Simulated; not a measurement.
# Calculated records

```json
{"subject": "Stack of 2H-WS2 under Nb2COS MXene, upper layer turned by 180° in a perpendicular field", "lattice_ang": [[3.1735, 0.0, -0.0], [-1.5867, 2.7483, -0.0], [0.0, 0.0, 29.1943]], "atoms": [["S", 0.3333, 0.6667, 0.3083], ["W", 0.0, 1.0, 0.3621], ["S", 0.3333, 0.6667, 0.4157], ["S", 0.0, 1.0, 0.5147], ["Nb", 0.6667, 0.3333, 0.5715], ["C", 0.3333, 0.6667, 0.6138], ["Nb", 0.0, 1.0, 0.6559], ["O", 0.6667, 0.3333, 0.6917]], "method": "plane-wave DFT, PBE-D4, built-in PAW (and 3 further levels or steps)", "program": "unnamed code", "settings_of_one_run": "cutoff 420 eV, 18×18×1 k-mesh, smearing width 0.05 eV, 2 layers, stack of 2H-WS2 under Nb2COS MXene, upper layer turned by 180°", "cost": "11 runs, 10 min in all on 4 threads of Arm Neoverse V1, shared host (the runs of this entry)", "notes": "The program’s warnings: xc potential rough in thin density. There is no gap over 0.03 eV, with or without the field. The main runs have no spin polarisation; a magnetic state could lie lower and would change these results. The field series itself is without spin-orbit coupling. The MXene’s terminations sit over the metal atoms of its far layer; the site over carbon or nitrogen, which some compounds prefer, was not run.", "results": {"gap_without_field": "none", "work_function_upper_face": "5.61 eV", "step_between_the_vacuum_levels": "0.423 eV", "equivalent_conductor_thickness_atoms_held": "12.1 Å", "largest_split_over_2k_that_stays_linear_in_k_at_0p3_v_a": "0.316 eV Å"}}
```

[Logs are printed without paths, hosts, clocks, repeated set-up lines and the standing remarks that a program may print on its own settings, such as how far it seeks lower states.]

[Hosts, paths, dates, database ids (printed as entryN), source tags and the programs' standing remarks are cut or masked in the printed files.]

[Maps of the electrostatic potential energy from the program leave out the sawtooth potential of an applied field or a dipole correction, so their vacuum need not be flat; planar profiles and work functions include it.]
